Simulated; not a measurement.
# Co (P6_3/mmc): electron–phonon coupling and resistivity, part 3 of 5

Aim: how strongly do electrons couple to phonons in Co (P6_3/mmc), and what resistivity does that give?

DFT PBE, scalar-relativistic, plane waves, PAW.

So far. Step 3 (Tight relaxation): The largest force is now zero by symmetry and the largest stress component 0.0012 GPa, small enough for phonons. Step 4 (Phonons by linear response: q 2×2×2, k 8×8×4): Among the solved wavevectors the lowest mode, translations apart, is 109 cm⁻¹, so these are real on this k mesh. The relaxed cell has a = 2.495, c = 4.035 Å (conventional setting).

## 5. Electron–phonon run: q 2×2×2, k 8×8×4, scattering 12×12×8

A first run on coarse meshes.

Input file input.yaml:

```yaml
crystal:
  lattice:
    - [2.4945666513, 0.0, 0.0]
    - [-1.2472833256, 2.1603580915, 0.0]
    - [0.0, 0.0, 4.0354725021]
  atoms:
    - { symbol: Co, position: [0.3333333333, 0.6666666667, 0.25], spin: 1.88 }
    - { symbol: Co, position: [0.6666666667, 0.3333333333, 0.75], spin: 1.88 }
kpoints:
  mp_grid: { grid: [8, 8, 4] }
hamiltonian:
  xc: pbe
scf:
  occupations: { method: gaussian, width: 0.15 }
output:
  eigenvalues: true
  populations: true
magnetization:
  spin_polarized: true
phonons:
  method: dfpt
  qmesh: [2, 2, 2]
  temperatures: { t_max: 1000, t_step: 50 }
  qpath:
    path:
      - [[0.0, 0.0, 0.0], [0.5, 0.0, 0.0], [0.33333333, 0.33333333, 0.0], [0.0, 0.0, 0.0], [0.0, 0.0, 0.5], [0.5, 0.0, 0.5], [0.33333333, 0.33333333, 0.5], [0.0, 0.0, 0.5]]
      - [[0.5, 0.0, 0.5], [0.5, 0.0, 0.0]]
      - [[0.33333333, 0.33333333, 0.5], [0.33333333, 0.33333333, 0.0]]
    npoints: 10
  electrical_resistivity:
    mesh: [12, 12, 8]
    temperatures: [20.0, 50.0, 80.0, 100.0, 150.0, 200.0, 273.0, 300.0, 400.0, 500.0, 600.0, 800.0]
  electron_occupations: "off"
```

Started as:

```
dft run input.yaml --threads 4 --pin off --max-ram 10240MiB --backend cpu --events-out ev --progress --plain --runs-dir out
```

Numbers of over 12 decimals in the logs are rounded to 6 here.

The log of the run:

```text
[...]
Crystal: 2 atoms, lattice volume = 21.748 Å³
Basis set: ecut = 420 eV, 403 PW (Γ), exchange–correlation on 36×36×60 points (8 copies of the dense FFT grid, shifted against one another)
Bands: 23, of which v1, the nominal top of the filled ones, is band 17 counted from 1 (16 counted from 0)
Symmetry: 24 space group operations
[...]
k-points: 30 of 256
[...]
Starting moments: Σ|m| = 3.76 μB on 2 of 2 sites
[...]
SCF 1 converged in 11 iterations: F = -10252.321607 eV  dr2 = 4.59e-9
[...]
SCF iter   6: F=-10252.321607 eV  HF=-10252.321607 eV  |F-HF|=1.82e-12  |Δ(HF+E_count)|=    0.00e0  Δρ=4.83e-8 (↑4.04e-8 ↓4.83e-8)  dr2=1.07e-12  dr2_m=4.15e-14  M=3.202 μB ∫|m|=3.538 μB  ethr=1.00e-12  ⟨swp⟩=3.5  Hψ=5182  notcnv=0
SCF 2 converged in 6 iterations: F = -10252.321607 eV  dr2 = 1.07e-12
[...]
SCF iter   6: F=-10252.321607 eV  HF=-10252.321607 eV  |F-HF|=0.00e0  |Δ(HF+E_count)|=    0.00e0  Δρ=4.79e-8 (↑3.89e-8 ↓4.79e-8)  dr2=1.04e-12  dr2_m=4.20e-14  M=3.202 μB ∫|m|=3.538 μB  ethr=1.00e-12  ⟨swp⟩=1.1  Hψ=3007  notcnv=0
SCF 3 converged in 6 iterations: F = -10252.321607 eV  dr2 = 1.04e-12
[...]
SCF converged after 6 iterations
Magnetization: 3.2020 μB (18.6010 up, 15.3990 down)
Absolute magnetization: 3.5396 μB (∫|ρ↑−ρ↓|, with the PAW one-centre terms)
[...]
Per-site moments (μB) at R_I (Å): [(1.678380, 1.022596), (1.678380, 1.022596)]
Free energy (F): -10252.321607 eV
[...]
Internal energy: -10252.304681 eV  (E = F + TS)
E sigma→0 (E₀):  -10252.313144 eV
Entropy (-TS):   -0.016926 eV (-8.463 meV/atom)
Fermi energy:    18.670616 eV
[...]
--- Band table (eV; the first three rows and the last of 60) ---
  k-point 0 ↑: bands = [... 13 lower, 16.3733, 16.3733, 16.7282, 16.7282, 17.8373, 17.8373, 18.4679, 24.9222, ... 2 higher]
  k-point 1 ↑: bands = [... 13 lower, 16.2222, 16.2222, 16.7521, 17.0467, 17.0467, 17.7887, 17.7887, 27.9505, ... 2 higher]
  k-point 2 ↑: bands = [... 13 lower, 15.9914, 15.9914, 15.9914, 17.5232, 17.5232, 17.5232, 17.5232, 33.4945, ... 2 higher]
  k-point 29 ↓: bands = [... 13 lower, 16.9194, 18.5361, 18.5361, 19.7847, 19.7847, 23.9203, 23.9203, 26.9701, ... 2 higher]
[...]
ASR residual: 4.672e-5 → 0.000e0 eV/Å²; symmetrization residual: 1.296e-9 eV/Å²
  ASR residual per site (eV/Å²): 4.67e-5 4.67e-5
  Γ frequencies (cm⁻¹): 0.00 0.00 0.00 160.32 160.32 237.83
--- Phonons (arbitrary-q DFPT): 4 irreducible q on the 2×2×2 mesh ---
[...]
interpolated dispersion: 93 rows × 6 modes
[...]
--- Electrical resistivity: potentials and phonons of a 2×2×2 supercell ---
  scattering by harmonic phonons alone, with no dipole-dipole term; scattering by other electrons, impurities, surfaces and spin disorder is left out, and so is spin–orbit coupling
  the resistivity is that of a variational response, whose dependence on the energy is improved iteratively
  at the Fermi level of each mesh (of a tensor a third of its trace):
           mesh   spin    states/(eV spin)  plasma energy (eV)         λ      λ_tr    ħω_log (meV)
        12×12×8     up              0.3150              5.0312    0.0699    0.0715          22.518
        12×12×8   down              1.4119              3.8418    0.5779    0.6105          23.493
          6×6×4     up              0.2585              4.8705    0.0625    0.0735          22.649
          6×6×4   down              1.4248              3.7975    0.5772    0.5716          23.591
  resistivity on the deck's mesh, µΩ·cm:
     T (K)       trace/3  mesh converged            xx            yy            zz    lowest order   relaxation time
     20.00     5.6482e-4              no     2.8962e-4     2.8962e-4     1.1152e-3       1.4651e-3         1.2066e-3
     50.00     4.9780e-2              no     4.2321e-2     4.2321e-2     6.4697e-2       8.2600e-2         5.9670e-2
     80.00     2.5697e-1              no     2.3133e-1     2.3133e-1     3.0827e-1       3.4686e-1         2.8257e-1
    100.00     4.6446e-1              no     4.2341e-1     4.2341e-1     5.4657e-1       5.7717e-1         5.0042e-1
    150.00      1.0531e0              no     9.7146e-1     9.7146e-1      1.2162e0        1.1922e0          1.1149e0
    200.00      1.6345e0              no      1.5135e0      1.5135e0      1.8766e0        1.7982e0          1.7229e0
    273.00      2.4408e0              no      2.2641e0      2.2641e0      2.7941e0        2.6516e0          2.5674e0
    300.00      2.7301e0              no      2.5331e0      2.5331e0      3.1240e0        2.9606e0          2.8708e0
    400.00      3.7796e0              no      3.5080e0      3.5080e0      4.3227e0        4.0876e0          3.9709e0
    500.00      4.8126e0              no      4.4667e0      4.4667e0      5.5043e0        5.2022e0          5.0532e0
    600.00      5.8412e0              no      5.4211e0      5.4211e0      6.6813e0        6.3149e0          6.1294e0
    800.00      7.9086e0              no      7.3424e0      7.3424e0      9.0411e0        8.5661e0          8.2860e0
  mean free path at 20 K (of a tensor a third of its trace): 412909 nm by what each carries, 181682 by the Fermi surface alone
  Hall coefficient in a weak field at 20 K (a third of the trace): -2.040e-10 m³/C (as a tensor it moves by 27.5 % between the two finest meshes); by each state's relaxation time: (none: it, or that of a finer mesh, parts from a neighbouring mesh's by over half of the finer one's); by a constant relaxation time: -6.317e-11 m³/C
[...]
the resistivity times a path that all electrons share, by the Fermi surface of the deck's mesh alone (a third of the trace): 6.485e-16 Ω·m²
  not converged in the mesh (λ; λ_tr; the resistivity at 20 K by 43.91 %; the resistivity at 50 K by 21.10 %; the resistivity at 80 K by 28.30 %; the resistivity at 100 K by 31.22 %; the resistivity at 150 K by 32.39 %; the resistivity at 200 K by 31.92 %; the resistivity at 273 K by 31.45 %; the resistivity at 300 K by 31.37 %; the resistivity at 400 K by 31.36 %; the resistivity at 500 K by 31.65 %; the resistivity [...]
  vibrations of 8 cells: unjudged by the run; compare a larger repeat
  the changes of the potential over all sites missed a rigid shift's by 0.00 % (the site terms' by 0.01 %)
  between the force constants' wavevectors the phonons are obtained by Fourier interpolation alone: phonons.electron_occupations is off
--- Löwdin populations: 2 sites ---
  site symbol       q [e]    m [muB]
     0     Co     16.7815     1.6648
     1     Co     16.7815     1.6648
  spilling = 0.012850 (of n_electrons = 34.000000)
```

Wall time 1.9 min (4 threads of Arm Neoverse V2, shared host); peak memory 1.3 GiB.

Numbers from this step:

| Quantity | Value |
| --- | --- |
| resistivity at 300 K | 2.73 μΩ cm, mean of the axes |
| resistivity times mean free path | 7.249, 7.249, 4.958 × 10⁻¹⁶ Ω m² (xx, yy, zz) |
| coupling λ by branch | 0.0862, 0.0778, 0.0789, 0.0788, 0.0719, 0.0915 (branches by rank of frequency) |
| coupling constant λ, spin up | 0.06987 |
| coupling constant λ, spin down | 0.5779 |
| log mean phonon energy ħω_log, spin up | 22.52 meV |
| log mean phonon energy ħω_log, spin down | 23.49 meV |
| density of states at the Fermi level, spin up | 0.315 states/eV a spin and cell |
| density of states at the Fermi level, spin down | 1.412 states/eV a spin and cell |
| transport coupling constant λ_tr, spin up | 0.06694, 0.06694, 0.08078 (xx, yy, zz) |
| transport coupling constant λ_tr, spin down | 0.5946, 0.5946, 0.6424 (xx, yy, zz) |
| Drude plasma energy, spin up | 5.031, 5.031, 5.031 eV (xx, yy, zz) |
| Drude plasma energy, spin down | 3.445, 3.445, 4.532 eV (xx, yy, zz) |

Some points of the scattering mesh along the symmetry lines, up to three branches each (those of largest λ), at most 39 rows; the frequencies are those of the scattering step, which can differ from the solved and plainly interpolated ones; single rows converge slowly. Mode couplings:

```
    q1      q2     q3  branch  ħω (meV)     λ_q  half width (meV)
0.3333       0      0       1     14.71   0.104            0.0608
0.3333       0      0       4     28.13   0.123             0.265
0.3333       0      0       5     30.24   0.115             0.284
0.3333  0.3333      0       4     29.46  0.0926             0.218
0.3333  0.3333      0       5     29.46  0.0926             0.218
0.3333  0.3333      0       6     32.38   0.114             0.325
     0       0  0.125       4     19.44   0.155             0.158
     0       0  0.125       5     19.44   0.155             0.158
     0       0  0.125       6     29.86   0.156             0.377
0.0833       0    0.5       1     14.36  0.0772            0.0432
0.0833       0    0.5       2     14.36  0.0772            0.0432
0.0833       0    0.5       3     15.34  0.0714            0.0455
0.4167       0    0.5       3     22.63  0.0727             0.101
0.4167       0    0.5       4     22.63  0.0727             0.101
0.4167       0    0.5       5     34.69    0.07             0.228
  0.25    0.25    0.5       1     20.43  0.0864            0.0978
  0.25    0.25    0.5       3     27.17  0.0873             0.175
  0.25    0.25    0.5       4     27.17  0.0873             0.175
   0.5       0  0.375       2     21.48  0.0798            0.0998
   0.5       0  0.375       3     24.09  0.0885             0.139
   0.5       0  0.375       6     35.86   0.117             0.407
0.3333  0.3333    0.5       1        20    0.13             0.141
0.3333  0.3333    0.5       2        20    0.13             0.141
0.3333  0.3333    0.5       3     30.19   0.107             0.265
0.3333  0.3333      0       4     29.46  0.0926             0.218
0.3333  0.3333      0       5     29.46  0.0926             0.218
0.3333  0.3333      0       6     32.38   0.114             0.325
```

Some states were left unconverged by the eigensolver. By its own test the run is not converged in the mesh. λ = 0.485 and 2.73 μΩ cm at 300 K. The run's own test puts 31 % between its two finest meshes on the component of the resistivity at 300 K that moves most, so it is not converged. By the run's own test λ of one spin channel moves by 11 % between its two finest scattering meshes.

## 6. Coupling and resistivity: q 3×3×2, k 12×12×6, scattering 18×18×8

The next rung changes the q mesh, which sets the reach of the force constants and couplings; the k mesh of the density and its response; the scattering mesh, which samples the Fermi surface.

input.yaml, as its differences from that of step 5:

```diff
@@ -9,3 +9,3 @@
 kpoints:
-  mp_grid: { grid: [8, 8, 4] }
+  mp_grid: { grid: [12, 12, 6] }
 hamiltonian:
@@ -21,3 +21,3 @@
   method: dfpt
-  qmesh: [2, 2, 2]
+  qmesh: [3, 3, 2]
   temperatures: { t_max: 1000, t_step: 50 }
@@ -30,4 +30,3 @@
   electrical_resistivity:
-    mesh: [12, 12, 8]
+    mesh: [18, 18, 8]
     temperatures: [20.0, 50.0, 80.0, 100.0, 150.0, 200.0, 273.0, 300.0, 400.0, 500.0, 600.0, 800.0]
-  electron_occupations: "off"
```

The log of the run:

```text
[...]
Crystal: 2 atoms, lattice volume = 21.748 Å³
Basis set: ecut = 420 eV, 403 PW (Γ), exchange–correlation on 36×36×60 points (8 copies of the dense FFT grid, shifted against one another)
Bands: 23, of which v1, the nominal top of the filled ones, is band 17 counted from 1 (16 counted from 0)
Symmetry: 24 space group operations
[...]
k-points: 76 of 864
[...]
Starting moments: Σ|m| = 3.76 μB on 2 of 2 sites
[...]
SCF 1 converged in 10 iterations: F = -10252.308902 eV  dr2 = 2.81e-10
[...]
SCF iter   6: F=-10252.308902 eV  HF=-10252.308902 eV  |F-HF|=5.46e-12  |Δ(HF+E_count)|=  1.46e-11  Δρ=1.35e-7 (↑7.72e-8 ↓1.35e-7)  dr2=6.06e-12  dr2_m=1.85e-13  M=3.296 μB ∫|m|=3.611 μB  ethr=1.00e-12  ⟨swp⟩=3.9  Hψ=13247  notcnv=0
SCF 2 converged in 6 iterations: F = -10252.308902 eV  dr2 = 6.06e-12
[...]
WARN: eigensolver did not converge in 2 slots of this pass, the one above among them; of largest residual over every band (σ=↓ k=0): 1 band(s) unlocked (lowest unlocked band 22, counted from 0; max residual 5.99e-5 eV among the unlocked bands, 5.99e-5 eV over every band); of lowest unlocked band (σ=↓ k=0): band 22
[...]
SCF iter   6: F=-10252.308902 eV  HF=-10252.308902 eV  |F-HF|=1.82e-12  |Δ(HF+E_count)|=  1.46e-11  Δρ=1.35e-7 (↑7.80e-8 ↓1.35e-7)  dr2=6.07e-12  dr2_m=1.81e-13  M=3.296 μB ∫|m|=3.611 μB  ethr=1.00e-12  ⟨swp⟩=1.0  Hψ=7605  notcnv=0
SCF 3 converged in 6 iterations: F = -10252.308902 eV  dr2 = 6.07e-12
[...]
SCF converged after 6 iterations
Magnetization: 3.2960 μB (18.6480 up, 15.3520 down)
Absolute magnetization: 3.6116 μB (∫|ρ↑−ρ↓|, with the PAW one-centre terms)
[...]
Per-site moments (μB) at R_I (Å): [(1.720778, 1.022596), (1.720778, 1.022596)]
Free energy (F): -10252.308902 eV
[...]
Internal energy: -10252.286506 eV  (E = F + TS)
E sigma→0 (E₀):  -10252.297704 eV
Entropy (-TS):   -0.022396 eV (-11.198 meV/atom)
Fermi energy:    18.624908 eV
[...]
--- Band table (eV; the first three rows and the last of 152) ---
  k-point 0 ↑: bands = [... 13 lower, 16.3378, 16.3378, 16.6870, 16.6870, 17.7938, 17.7938, 18.4580, 24.9027, ... 2 higher]
  k-point 1 ↑: bands = [... 13 lower, 16.2639, 16.2639, 16.8505, 16.8505, 17.4844, 17.7771, 17.7771, 26.4373, ... 2 higher]
  k-point 2 ↑: bands = [... 13 lower, 16.1009, 16.1009, 16.1478, 17.1731, 17.1731, 17.6883, 17.6883, 29.6563, ... 2 higher]
  k-point 75 ↓: bands = [... 13 lower, 16.8962, 18.4864, 18.4864, 19.7585, 19.7585, 24.9222, 24.9222, 26.6181, ... 2 higher]
[...]
ASR residual: 1.114e-4 → 0.000e0 eV/Å²; symmetrization residual: 1.302e-9 eV/Å²
  ASR residual per site (eV/Å²): 1.11e-4 1.11e-4
  Γ frequencies (cm⁻¹): 0.00 0.00 0.00 145.04 145.04 224.47
--- Phonons (arbitrary-q DFPT): 6 irreducible q on the 3×3×2 mesh ---
[...]
interpolated dispersion: 93 rows × 6 modes
[...]
--- Electrical resistivity: potentials and phonons of a 3×3×2 supercell ---
[...]
at the Fermi level of each mesh (of a tensor a third of its trace):
[...]
18×18×8     up              0.3030              5.1036    0.0701    0.0699          22.832
        18×18×8   down              1.4132              3.8571    0.6049    0.6196          23.210
          9×9×4     up              0.3109              5.2483    0.0737    0.0786          22.855
          9×9×4   down              1.4803              3.9792    0.6241    0.6424          23.561
  resistivity on the deck's mesh, µΩ·cm:
[...]
20.00     4.5155e-4              no     2.2484e-4     2.2484e-4     9.0496e-4       1.1247e-3         1.1167e-3
     50.00     4.6085e-2              no     3.9435e-2     3.9435e-2     5.9384e-2       7.6463e-2         5.4995e-2
     80.00     2.4413e-1              no     2.1933e-1     2.1933e-1     2.9375e-1       3.2718e-1         2.6837e-1
    100.00     4.4366e-1              no     4.0244e-1     4.0244e-1     5.2611e-1       5.4644e-1         4.7845e-1
    150.00      1.0117e0              no     9.2598e-1     9.2598e-1      1.1830e0        1.1333e0          1.0733e0
    200.00      1.5739e0              no      1.4452e0      1.4452e0      1.8314e0        1.7123e0          1.6631e0
    273.00      2.3541e0              no      2.1658e0      2.1658e0      2.7306e0        2.5282e0          2.4827e0
    300.00      2.6341e0              no      2.4245e0      2.4245e0      3.0534e0        2.8237e0          2.7771e0
    400.00      3.6506e0              no      3.3641e0      3.3641e0      4.2235e0        3.9018e0          3.8457e0
    500.00      4.6519e0              no      4.2911e0      4.2911e0      5.3734e0        4.9689e0          4.8975e0
    600.00      5.6502e0              no      5.2173e0      5.2173e0      6.5160e0        6.0353e0          5.9449e0
    800.00      7.6587e0              no      7.0860e0      7.0860e0      8.8041e0        8.1892e0          8.0458e0
[...]
vibrations of 18 cells: unjudged by the run; compare a larger repeat
[...]
--- Löwdin populations: 2 sites ---
  site symbol       q [e]    m [muB]
     0     Co     16.7800     1.7119
     1     Co     16.7800     1.7119
  spilling = 0.012943 (of n_electrons = 34.000000)
```

Elapsed: 4.3 min, on 4 threads; peak memory 2.8 GiB; 16 min of CPU time.

This step gave:

- magnetization: 3.296 μB
- absolute magnetization: 3.612 μB
- site moments: 1.721, 1.721 μB
- zero point energy: 0.07485 eV/cell
- highest frequency, solved or plainly interpolated: 300 cm⁻¹
- Debye temperature (second moment): 386 K
- resistivity at 300 K: 2.634 μΩ cm, mean of the axes
- resistivity times mean free path: 7.36, 7.36, 4.86 × 10⁻¹⁶ Ω m² (xx, yy, zz)
- coupling λ by branch: 0.0927, 0.0839, 0.0854, 0.0844, 0.0719, 0.0921 (branches by rank of frequency)
- coupling constant λ, spin up: 0.07006
- coupling constant λ, spin down: 0.6049
- log mean phonon energy ħω_log, spin up: 22.83 meV
- log mean phonon energy ħω_log, spin down: 23.21 meV
- density of states at the Fermi level, spin up: 0.303 states/eV a spin and cell
- density of states at the Fermi level, spin down: 1.413 states/eV a spin and cell
- transport coupling constant λ_tr, spin up: 0.06586, 0.06586, 0.07794 (xx, yy, zz)

Resistivity, by row:

```
T (K)  ρ_xx (μΩ cm)     ρ_yy     ρ_zz  ρ by Ziman's lowest order, mean  ρ by relaxation times, mean  within 2 % of the coarser mesh
   20       2.25e-4  2.25e-4  9.05e-4                         0.001125                     0.001117                              no
   50       0.03944  0.03944  0.05938                          0.07646                        0.055                              no
   80        0.2193   0.2193   0.2937                           0.3272                       0.2684                              no
  100        0.4024   0.4024   0.5261                           0.5464                       0.4785                              no
  150         0.926    0.926    1.183                            1.133                        1.073                              no
  200         1.445    1.445    1.831                            1.712                        1.663                              no
  273         2.166    2.166    2.731                            2.528                        2.483                              no
  300         2.425    2.425    3.053                            2.824                        2.777                              no
  400         3.364    3.364    4.224                            3.902                        3.846                              no
  500         4.291    4.291    5.373                            4.969                        4.898                              no
  600         5.217    5.217    6.516                            6.035                        5.945                              no
  800         7.086    7.086    8.804                            8.189                        8.046                              no
```

Some states were left unconverged by the eigensolver. By its own test the run is not converged in the mesh. λ = 0.510 and 2.63 μΩ cm at 300 K, against 0.485 and 2.73 in the run with q 2×2×2, k 8×8×4, scattering 12×12×8 (+5.2 % and -3.5 %).

(Part 3 of 5 ends here.)

[Logs are printed without paths, hosts, clocks, repeated set-up lines and the standing remarks that a program may print on its own settings, such as how far it seeks lower states.]

[Hosts, paths, dates, database ids (printed as entryN), source tags and the programs' standing remarks are cut or masked in the printed files.]
